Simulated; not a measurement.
## Bands, cutoff and cost in G0W0 for HfSSe/HfSSe (1T bilayer)

Wanted: a G0W0 gap for HfSSe/HfSSe (1T bilayer) that is converged in bands and cutoff, or an estimate of the limit.

Calculated with an electronic-structure code; G0W0 on PBE, plane waves, PAW; PAW set soft_1.

## (1) Set-up

The cell holds 6 atoms: 2 Hf, 2 S and 2 Se. Cell: a = 3.675 Å, b = 3.675 Å, c = 41.100 Å, α = 90.0°, β = 90.0°, γ = 120.0°. Regions: layer 1 (HfSSe), 3 atoms (1 Hf, 1 S and 1 Se); layer 2 (HfSSe), 3 atoms (1 Hf, 1 S and 1 Se). Vacuum lies along c.

As a file:

```cif
data_structure
_symmetry_space_group_name_H-M 'P 1'
_symmetry_Int_Tables_number 1
_cell_length_a 3.6754
_cell_length_b 3.6754
_cell_length_c 41.1000
_cell_angle_alpha 90.000
_cell_angle_beta 90.000
_cell_angle_gamma 120.000
_cell_volume 480.81
loop_
_atom_site_label
_atom_site_type_symbol
_atom_site_fract_x
_atom_site_fract_y
_atom_site_fract_z
_atom_site_occupancy
Hf1 Hf 0.00000 0.00000 0.43088 1
S2 S 0.33333 0.66667 0.46489 1
Se3 Se 0.66667 0.33333 0.39118 1
Hf4 Hf 0.00000 0.00000 0.56912 1
S5 S 0.66667 0.33333 0.53511 1
Se6 Se 0.33333 0.66667 0.60882 1
```

The structure was relaxed with PBE-D3(BJ). The runs that relaxed it are not among those shown. Spin-orbit coupling is left out unless a step names it. The Coulomb interaction is cut off across the vacuum.

## (2) 286 empty bands, screening to 41 eV

Now the one-shot GW correction: screening in the RPA, then the self-energy of the levels asked for. This step takes PAW set soft_1 files.

Contents of input.yaml:

```yaml
crystal:
  lattice:
    - [3.6753559901, 0.0, 0.0]
    - [-1.837677995, 3.1829516553, 0.0]
    - [0.0, 0.0, 41.1]
  atoms:
    - { symbol: Hf, position: [0.0, 0.0, 0.4308815374] }
    - { symbol: S, position: [0.3333333333, 0.6666666667, 0.4648873815] }
    - { symbol: Se, position: [0.6666666667, 0.3333333333, 0.3911806764] }
    - { symbol: Hf, position: [0.0, 0.0, 0.5691184626] }
    - { symbol: S, position: [0.6666666667, 0.3333333333, 0.5351126185] }
    - { symbol: Se, position: [0.3333333333, 0.6666666667, 0.6088193236] }
  periodic: [true, true, false]
kpoints:
  mp_grid: { grid: [6, 6, 1] }
hamiltonian:
  xc: pbe
  pseudopotentials: { kind: paw, paw: { folder: soft_1 } }
scf:
  occupations: { method: fixed }
gw:
  n_empty_bands: 286
  ecut_chi: 41
  qp_bands: [v2, c2]
  qp_kpoints: band_edges
  screening: { model: contour_deformation }
```

Started as:

```console
$ dft run input.yaml --threads 4 --pin off --max-ram 17510MiB --backend cpu --events-out ev --progress --plain --runs-dir out
```

Numbers of over 12 decimals in the logs are rounded to 6 here.

The log of the run:

```text
Engine: dft, aarch64-unknown-linux-gnu
Pseudopotentials: kind: paw
Pseudopotential: Hf, paw, valence charge 26, recommended cutoff 420 eV (normal), soft_1/Hf.paw
Pseudopotential: S, paw, valence charge 6, recommended cutoff 420 eV (normal), soft_1/S.paw
Pseudopotential: Se, paw, valence charge 16, recommended cutoff 420 eV (normal), soft_1/Se.paw
Functional definition: PBE
  parameter kappa = 0.804
  parameter beta = 0.066725
  exchange = pbe_x(kappa = kappa, mu = beta*pi^2/3)
  correlation = pbe_c(beta = beta)
Crystal: 6 atoms, lattice volume = 480.808 Å³
Basis set: ecut = 420 eV, 9365 PW (Γ)
Bands: 58, of which v1, the nominal top of the filled ones, is band 48 counted from 1 (47 counted from 0)
Symmetry: 12 space group operations
Space group: P-3m1 (ITA 164), of the structure as read, at distance tolerance 7.8e-5 Å
k-points: 7 of 36
Non-local potential: Hf, projectors of the file, l = 0: 3, l = 1: 2, l = 2: 2, l = 3: 3
Non-local potential: S, projectors of the file, l = 0: 2, l = 1: 2, l = 2: 1
Non-local potential: Se, projectors of the file, l = 0: 2, l = 1: 2, l = 2: 3, l = 3: 1
PAW form: soft (Blöchl's): semilocal exchange-correlation on the pseudo side does not see the compensation charge
PAW one-centre angular grid: Hf, 590 points (default); XC on 64 Gauss nodes
PAW one-centre angular grid: S, 110 points (default); XC on 64 Gauss nodes
PAW one-centre angular grid: Se, 590 points (default); XC on 64 Gauss nodes
Initial density: superposition of atomic densities (neutral atoms: chi_scale 0, normalization atom)
Initial wavefunctions: pseudopotential atomic-orbital guess
Functional: x = pbe(κ = 0.804, μ = 0.219515), c = pbe(β = 0.066725)
SCF iter   1: F=—  HF=-44196.760011 eV  |F-HF|=—  |Δ(HF+E_count)|=         —  Δρ=2.56e-2  dr2=5.01e0  ethr=3.10e-3  ⟨swp⟩=6.7  Hψ=1675  notcnv=0  defer=52
preconditioner: auto → Resta (q_TF=auto, 2.086 Å⁻¹)  ε∞=2.2  [insulator: Δε(μ)=1.447 eV  Ē_g=11.906 eV  n_scr=80 (ndim 8)  ℏωp=13.1 eV  f_vac=0.696  ε∞_Penn≈2.2  vacuum switching on, ρ_ref=1.0e-2 e/Å³]
SCF iter   2: F=—  HF=-44195.462475 eV  |F-HF|=—  |Δ(HF+E_count)|=    1.30e0  Δρ=1.04e-2  dr2=6.75e-1  ethr=3.10e-3  ⟨swp⟩=4.7  Hψ=887  notcnv=0  defer=51
SCF iter   3: F=—  HF=-44195.358161 eV  |F-HF|=—  |Δ(HF+E_count)|=   1.04e-1  Δρ=5.56e-3  dr2=1.80e-1  ethr=7.03e-4  ⟨swp⟩=3.3  Hψ=770  notcnv=0  defer=55
SCF iter   4: F=—  HF=-44195.350561 eV  |F-HF|=—  |Δ(HF+E_count)|=   7.60e-3  Δρ=2.39e-3  dr2=6.57e-2  ethr=1.88e-4  ⟨swp⟩=3.6  Hψ=798  notcnv=0  defer=56
SCF iter   5: F=—  HF=-44195.350609 eV  |F-HF|=—  |Δ(HF+E_count)|=   4.80e-5  Δρ=1.32e-3  dr2=3.41e-2  ethr=6.84e-5  ⟨swp⟩=4.0  Hψ=635  notcnv=0  defer=56
SCF iter   6: F=—  HF=-44195.348130 eV  |F-HF|=—  |Δ(HF+E_count)|=   2.48e-3  Δρ=6.09e-4  dr2=6.42e-3  ethr=3.55e-5  ⟨swp⟩=2.1  Hψ=435  notcnv=0  defer=56
SCF iter   7: F=—  HF=-44195.348306 eV  |F-HF|=—  |Δ(HF+E_count)|=   1.76e-4  Δρ=1.78e-4  dr2=2.31e-4  ethr=6.68e-6  ⟨swp⟩=3.7  Hψ=675  notcnv=0  defer=56
SCF iter   8: F=—  HF=-44195.348309 eV  |F-HF|=—  |Δ(HF+E_count)|=   2.46e-6  Δρ=1.02e-4  dr2=1.60e-4  ethr=2.40e-7  ⟨swp⟩=3.0  Hψ=895  notcnv=0  defer=56
SCF iter   9: F=—  HF=-44195.348283 eV  |F-HF|=—  |Δ(HF+E_count)|=   2.60e-5  Δρ=2.65e-5  dr2=6.97e-6  ethr=1.66e-7  ⟨swp⟩=3.1  Hψ=730  notcnv=0  defer=56
SCF iter  10: F=—  HF=-44195.348280 eV  |F-HF|=—  |Δ(HF+E_count)|=   3.20e-6  Δρ=6.28e-6  dr2=1.89e-7  ethr=7.26e-9  ⟨swp⟩=3.0  Hψ=816  notcnv=0  defer=55
SCF iter  11: F=-44195.348279 eV  HF=-44195.348280 eV  |F-HF|=1.30e-7  |Δ(HF+E_count)|=   6.70e-8  Δρ=3.99e-6  dr2=8.91e-8  ethr=1.04e-10  ⟨swp⟩=21.7  Hψ=2620  notcnv=0
SCF 1 converged in 11 iterations: F = -44195.348279 eV  dr2 = 8.91e-8
  greatest PAW one-centre occupation: 1.000 electrons in one spin orbital (limit 2), on the Se atom at site 5 (counted from 0), in its partial waves of l = 2
NSCF: frozen V_eff on 7 k-points
G₀W₀ screening: q 1/7
[... further progress lines ...]
SCF converged after 11 iterations
Free energy (F): -44195.348279 eV
Harris-Foulkes:  -44195.348280 eV  (|F-HF|=1.30e-7)
Internal energy: -44195.348279 eV  (E = F + TS)
E sigma→0 (E₀):  -44195.348279 eV
Fermi energy:    -5.706769 eV
--- Per-component energies (eV) ---
  E_band       = -2613.183881
  E_kinetic    = 1243.686507
  E_local      = -478096.099873  (includes V_loc(G=0)·N_el)
  E_nonlocal   = -518.873161
  E_hartree    = 238063.152149
  E_xc         = -880.763064
  E_vxc        = -855.251715  (∫ρ·V_xc dr)
  E_paw        = -20871.759170  (= ΣΔE_a)
  E_vpaw       = -512.899522  (= ΣTr[D̂ρ^β])
  E_aug_tail   = -0.000585  (compensation charges beyond the density's cutoff)
  E_ewald      = 216865.308917
  E_smearing   = -0.000000  (= −TS)
  E_closure    = 0.000000  (closes the sum)
  Σ components = -44195.348279   (vs F -44195.348279, Δ=0.00e0)
--- Band table (eV; the first three rows and the last of 7) ---
  k-point 0: bands = [... 44 lower, -5.7754, -5.7754, -5.7068, -5.7068, -4.1629, -4.1629, -4.1275, -4.1275, ... 6 higher]
  k-point 1: bands = [... 44 lower, -6.7649, -6.4101, -6.3361, -6.3317, -4.3182, -4.2908, -3.3686, -3.3479, ... 6 higher]
  k-point 2: bands = [... 44 lower, -7.2051, -6.8650, -6.8199, -6.7971, -4.8550, -4.8025, -2.5680, -2.5137, ... 6 higher]
  k-point 6: bands = [... 44 lower, -8.0674, -7.8267, -7.8267, -7.8166, -3.4952, -3.3073, -2.8435, -2.8435, ... 6 higher]
  ° read free of the cell's end (the report's vacuum.weakly_bound_levels)
--- G₀W₀: contour deformation, 7 samples at zero and on the imaginary axis and 2 off it, 36 q-points, 286 empty bands' worth ---
  eigenvalues of the whole cell's RPA ε∞ on this k-mesh (on a slab, of 1 + 4πα/V) = 1.2355, 5.5204, 5.5204; static W/v taken at q = 0 is 0.350568
  bands read: the sum over 334 bands ends inside a degenerate multiplet in 1 slot, whose members it reads at an even weight; the widest, k=6: bands 334 to 335 (counted from 1) at 1/2 each
  gw.qp_kpoints: band_edges: 4 of 7 stored k-points solved, in 1 pass; an edge of the gap read off the rows below is read off those points alone
    valence top: of the k-points left out ik 4 came nearest to being solved in a further pass, in band 48 (counted from 1, as in the quasiparticle table): it holds the edge there only if its correction is more favourable than any solved in that band by at least 0.942 eV; those differ by 0.139 eV
    conduction bottom: of the k-points left out ik 5 came nearest to being solved in a further pass, in band 49 (counted from 1, as in the quasiparticle table): it holds the edge there only if its correction is more favourable than any solved in that band by at least 0.916 eV; those differ by 0.139 eV
    ik  band        ε_KS         Σx   Σc(E_QP)       V_xc       Z   E_QP_lin       E_QP  E_QP is
     0    47     -5.7068   -18.1111     1.8473   -16.1812  0.7351    -5.7895    -5.7893  root
     0    48     -5.7068   -18.1111     1.8473   -16.1812  0.7351    -5.7895    -5.7893  root
     0    49     -4.1629   -10.8063    -4.2691   -15.8461  0.7276    -3.3646    -3.3921  root
     0    50     -4.1629   -10.8063    -4.2691   -15.8461  0.7276    -3.3646    -3.3921  root
     1    47     -6.3361   -17.5931     2.1571   -15.2703  0.7244    -6.5028    -6.5018  root
     1    48     -6.3317   -17.5419     1.7495   -15.6767  0.7278    -6.4480    -6.4475  root
     1    49     -4.3182   -10.4649    -4.0443   -15.2256  0.7301    -3.5795    -3.6018  root
     1    50     -4.2908   -10.5318    -4.0842   -15.3381  0.7290    -3.5455    -3.5687  root
     2    47     -6.8199   -17.7508     2.3596   -15.1914  0.7169    -7.0214    -7.0198  root
     2    48     -6.7971   -17.7795     2.1532   -15.4301  0.7212    -6.9948    -6.9933  root
     2    49     -4.8550   -10.0717    -3.7919   -14.5141  0.7355    -4.1875    -4.2045  root
     2    50     -4.8025   -10.2321    -3.7111   -14.6008  0.7349    -4.1274    -4.1449  root
     3    47     -6.9112   -17.9286     2.3471   -15.3521  0.7182    -7.1430    -7.1406  root
     3    48     -6.8284   -18.0227     2.3383   -15.4625  0.7212    -7.0524    -7.0504  root
     3    49     -5.0504   -10.2045    -3.6167   -14.4525  0.7362    -4.4034    -4.4190  root
     3    50     -4.9727   -10.3754    -3.5472   -14.5671  0.7352    -4.3114    -4.3282  root
```

Run time: 2.5 min. Hardware: 4 threads of Arm Neoverse V1, shared host; peak memory 2.5 GiB.

This step gave:

- bands summed: 334
- plane waves in the screening matrix: 253
- q-points in the mesh: 36
- G0W0 gap on the mesh: 1.370 eV
- k of the valence top: 0, 0, 0
- k of the conduction bottom: 0, -0.5, 0
- starting gap on the mesh: 0.6564 eV
- Z at the valence top: 0.7351
- Z at the conduction bottom: 0.7362
- least direct G0W0 gap on the computed points: 2.397 eV

The gap on the mesh goes from 0.66 eV to 1.37 eV, a correction of +0.71 eV. Between the two edge states, bare exchange in place of the xc potential would open the gap by 6.18 eV, and correlation takes back 5.46 eV.

## (3) 709 empty bands, screening to 75 eV

Bands and screening cutoff are moved together, since each hides the error of the other.

Changes to input.yaml since step 2:

```diff
@@ -20,5 +20,6 @@
   occupations: { method: fixed }
+  convergence: { dr2_threshold: 1.0e-10 }
 gw:
-  n_empty_bands: 286
-  ecut_chi: 41
+  n_empty_bands: 709
+  ecut_chi: 75.0
   qp_bands: [v2, c2]
```

The log of the run:

```text
[...]
Crystal: 6 atoms, lattice volume = 480.808 Å³
Basis set: ecut = 420 eV, 9365 PW (Γ)
Bands: 58, of which v1, the nominal top of the filled ones, is band 48 counted from 1 (47 counted from 0)
[... 1 set-up line as in the run before ...]
[...]
k-points: 7 of 36
[...]
SCF iter   1: F=—  HF=-44196.760011 eV  |F-HF|=—  |Δ(HF+E_count)|=         —  Δρ=2.56e-2  dr2=5.01e0  ethr=3.10e-3  ⟨swp⟩=6.7  Hψ=1675  notcnv=0  defer=52
[...]
SCF iter  15: F=-44195.348280 eV  HF=-44195.348280 eV  |F-HF|=2.91e-10  |Δ(HF+E_count)|=  2.04e-10  Δρ=6.90e-8  dr2=4.37e-11  ethr=1.00e-12  ⟨swp⟩=21.1  Hψ=2336  notcnv=0
SCF 1 converged in 15 iterations: F = -44195.348280 eV  dr2 = 4.37e-11
[...]
NSCF: frozen V_eff on 7 k-points
G₀W₀ screening: q 1/7
[... further progress lines ...]
SCF converged after 15 iterations
Free energy (F): -44195.348280 eV
[...]
Internal energy: -44195.348280 eV  (E = F + TS)
E sigma→0 (E₀):  -44195.348280 eV
Fermi energy:    -5.706571 eV
[...]
--- Band table (eV; the first three rows and the last of 7) ---
  k-point 0: bands = [... 44 lower, -5.7752, -5.7752, -5.7066, -5.7066, -4.1627, -4.1627, -4.1273, -4.1273, ... 6 higher]
  k-point 1: bands = [... 44 lower, -6.7647, -6.4099, -6.3359, -6.3315, -4.3181, -4.2906, -3.3684, -3.3477, ... 6 higher]
  k-point 2: bands = [... 44 lower, -7.2049, -6.8648, -6.8197, -6.7969, -4.8548, -4.8023, -2.5678, -2.5135, ... 6 higher]
  k-point 6: bands = [... 44 lower, -8.0671, -7.8265, -7.8265, -7.8164, -3.4951, -3.3072, -2.8433, -2.8433, ... 6 higher]
  ° read free of the cell's end (the report's vacuum.weakly_bound_levels)
[...]
0    47     -5.7066   -18.1110     1.5448   -16.1812  0.7279    -6.0966    -6.0915  root
     0    48     -5.7066   -18.1110     1.5448   -16.1812  0.7279    -6.0966    -6.0915  root
     0    49     -4.1627   -10.8063    -4.5026   -15.8462  0.7218    -3.6133    -3.6255  root
     0    50     -4.1627   -10.8063    -4.5026   -15.8462  0.7218    -3.6133    -3.6255  root
     1    47     -6.3359   -17.5931     1.8886   -15.2702  0.7172    -6.7772    -6.7700  root
     1    48     -6.3315   -17.5419     1.4734   -15.6767  0.7212    -6.7290    -6.7233  root
     1    49     -4.3181   -10.4650    -4.2695   -15.2256  0.7248    -3.8173    -3.8270  root
     1    50     -4.2906   -10.5318    -4.3116   -15.3381  0.7237    -3.7859    -3.7960  root
[...]
3    47     -6.9111   -17.9286     2.0856   -15.3521  0.7118    -7.4128    -7.4020  root
     3    48     -6.8283   -18.0227     2.0721   -15.4625  0.7147    -7.3267    -7.3163  root
     3    49     -5.0502   -10.2045    -3.8273   -14.4525  0.7313    -4.6234    -4.6296  root
     3    50     -4.9725   -10.3755    -3.7634   -14.5671  0.7299    -4.5378    -4.5443  root
```

Elapsed: 12 min, on 4 threads; peak memory 6.2 GiB.

Numbers from this step:

- bands summed: 757
- plane waves in the screening matrix: 749
- q-points in the mesh: 36
- G0W0 gap on the mesh: 1.462 eV
- k of the valence top: 0, 0, 0
- k of the conduction bottom: 0, -0.5, 0
- starting gap on the mesh: 0.6564 eV
- Z at the valence top: 0.7279
- Z at the conduction bottom: 0.7313
- least direct G0W0 gap on the computed points: 2.466 eV

Against the run with 6×6×1 mesh, 286 empty bands, screening to 41 eV, PAW set soft_1 files, the gap moves by +0.09 eV.

## (4) Convergence and cost

Times are wall times on 4 threads of Arm Neoverse V1, shared host, good to a factor of about two.

```csv
mesh,files,frequency,bands summed,cutoff (eV),start (eV),G0W0 (eV),time,host memory (GiB)
6×6×1,PAW set soft_1,contour deformation,334,41,0.656,1.370,2.5 min,2.5
6×6×1,PAW set soft_1,contour deformation,757,75,0.656,1.462,12 min,6.2
```

The parts of the quasiparticle energy at the two band edges (eV; QP = start + Σx + Σc − Vxc):

```csv
run,edge,start,Σx,Σc,Vxc,Z,QP
334 bands,valence top,-5.71,-18.11,1.85,-16.18,0.74,-5.79
334 bands,conduction bottom,-5.05,-10.20,-3.62,-14.45,0.74,-4.42
757 bands,valence top,-5.71,-18.11,1.54,-16.18,0.73,-6.09
757 bands,conduction bottom,-5.05,-10.20,-3.83,-14.45,0.73,-4.63
```

## (5) Results

| Quantity | Value |
| --- | --- |
| 334 bands, 41 eV | 1.370 eV |
| 757 bands, 75 eV | 1.462 eV |
| estimated limit in bands and cutoff | 1.53 eV |
| mesh and start | 6×6×1, PBE |

In words: A line in one over the bands through the two rungs gives 1.53 eV, +0.07 eV from the top rung; with two points alone it is an unchecked estimate. The rungs stand 0.16 eV (334 bands) and 0.07 eV (757 bands) from it. From 334 to 757 bands the gap moves by +0.09 eV while the time grows 5.1-fold. Σc changes by −0.30 eV at the valence top and −0.21 eV at the conduction bottom, so the levels themselves move more than the gap between them. The mesh in the plane is coarse for a sheet; gap and any exciton binding can still move on denser ones. The many-body steps are scalar-relativistic: spin-orbit coupling is not in them.

[Paths, hosts, dates, memory and timing lines, banners, echoed tables and standing remarks are left out of the program output.]

[Logs are printed without paths, hosts, clocks, repeated set-up lines and the standing remarks that a program may print on its own settings, such as how far it seeks lower states.]

[Runs of the session that timed out or met a known fault of the program may be left out.]

[Cells called generated may have been cut or substituted from an entry of the Crystallography Open Database or the Materials Project.]

[Hosts, paths, dates, database ids (printed as entryN), source tags and the programs' standing remarks are cut or masked in the printed files.]
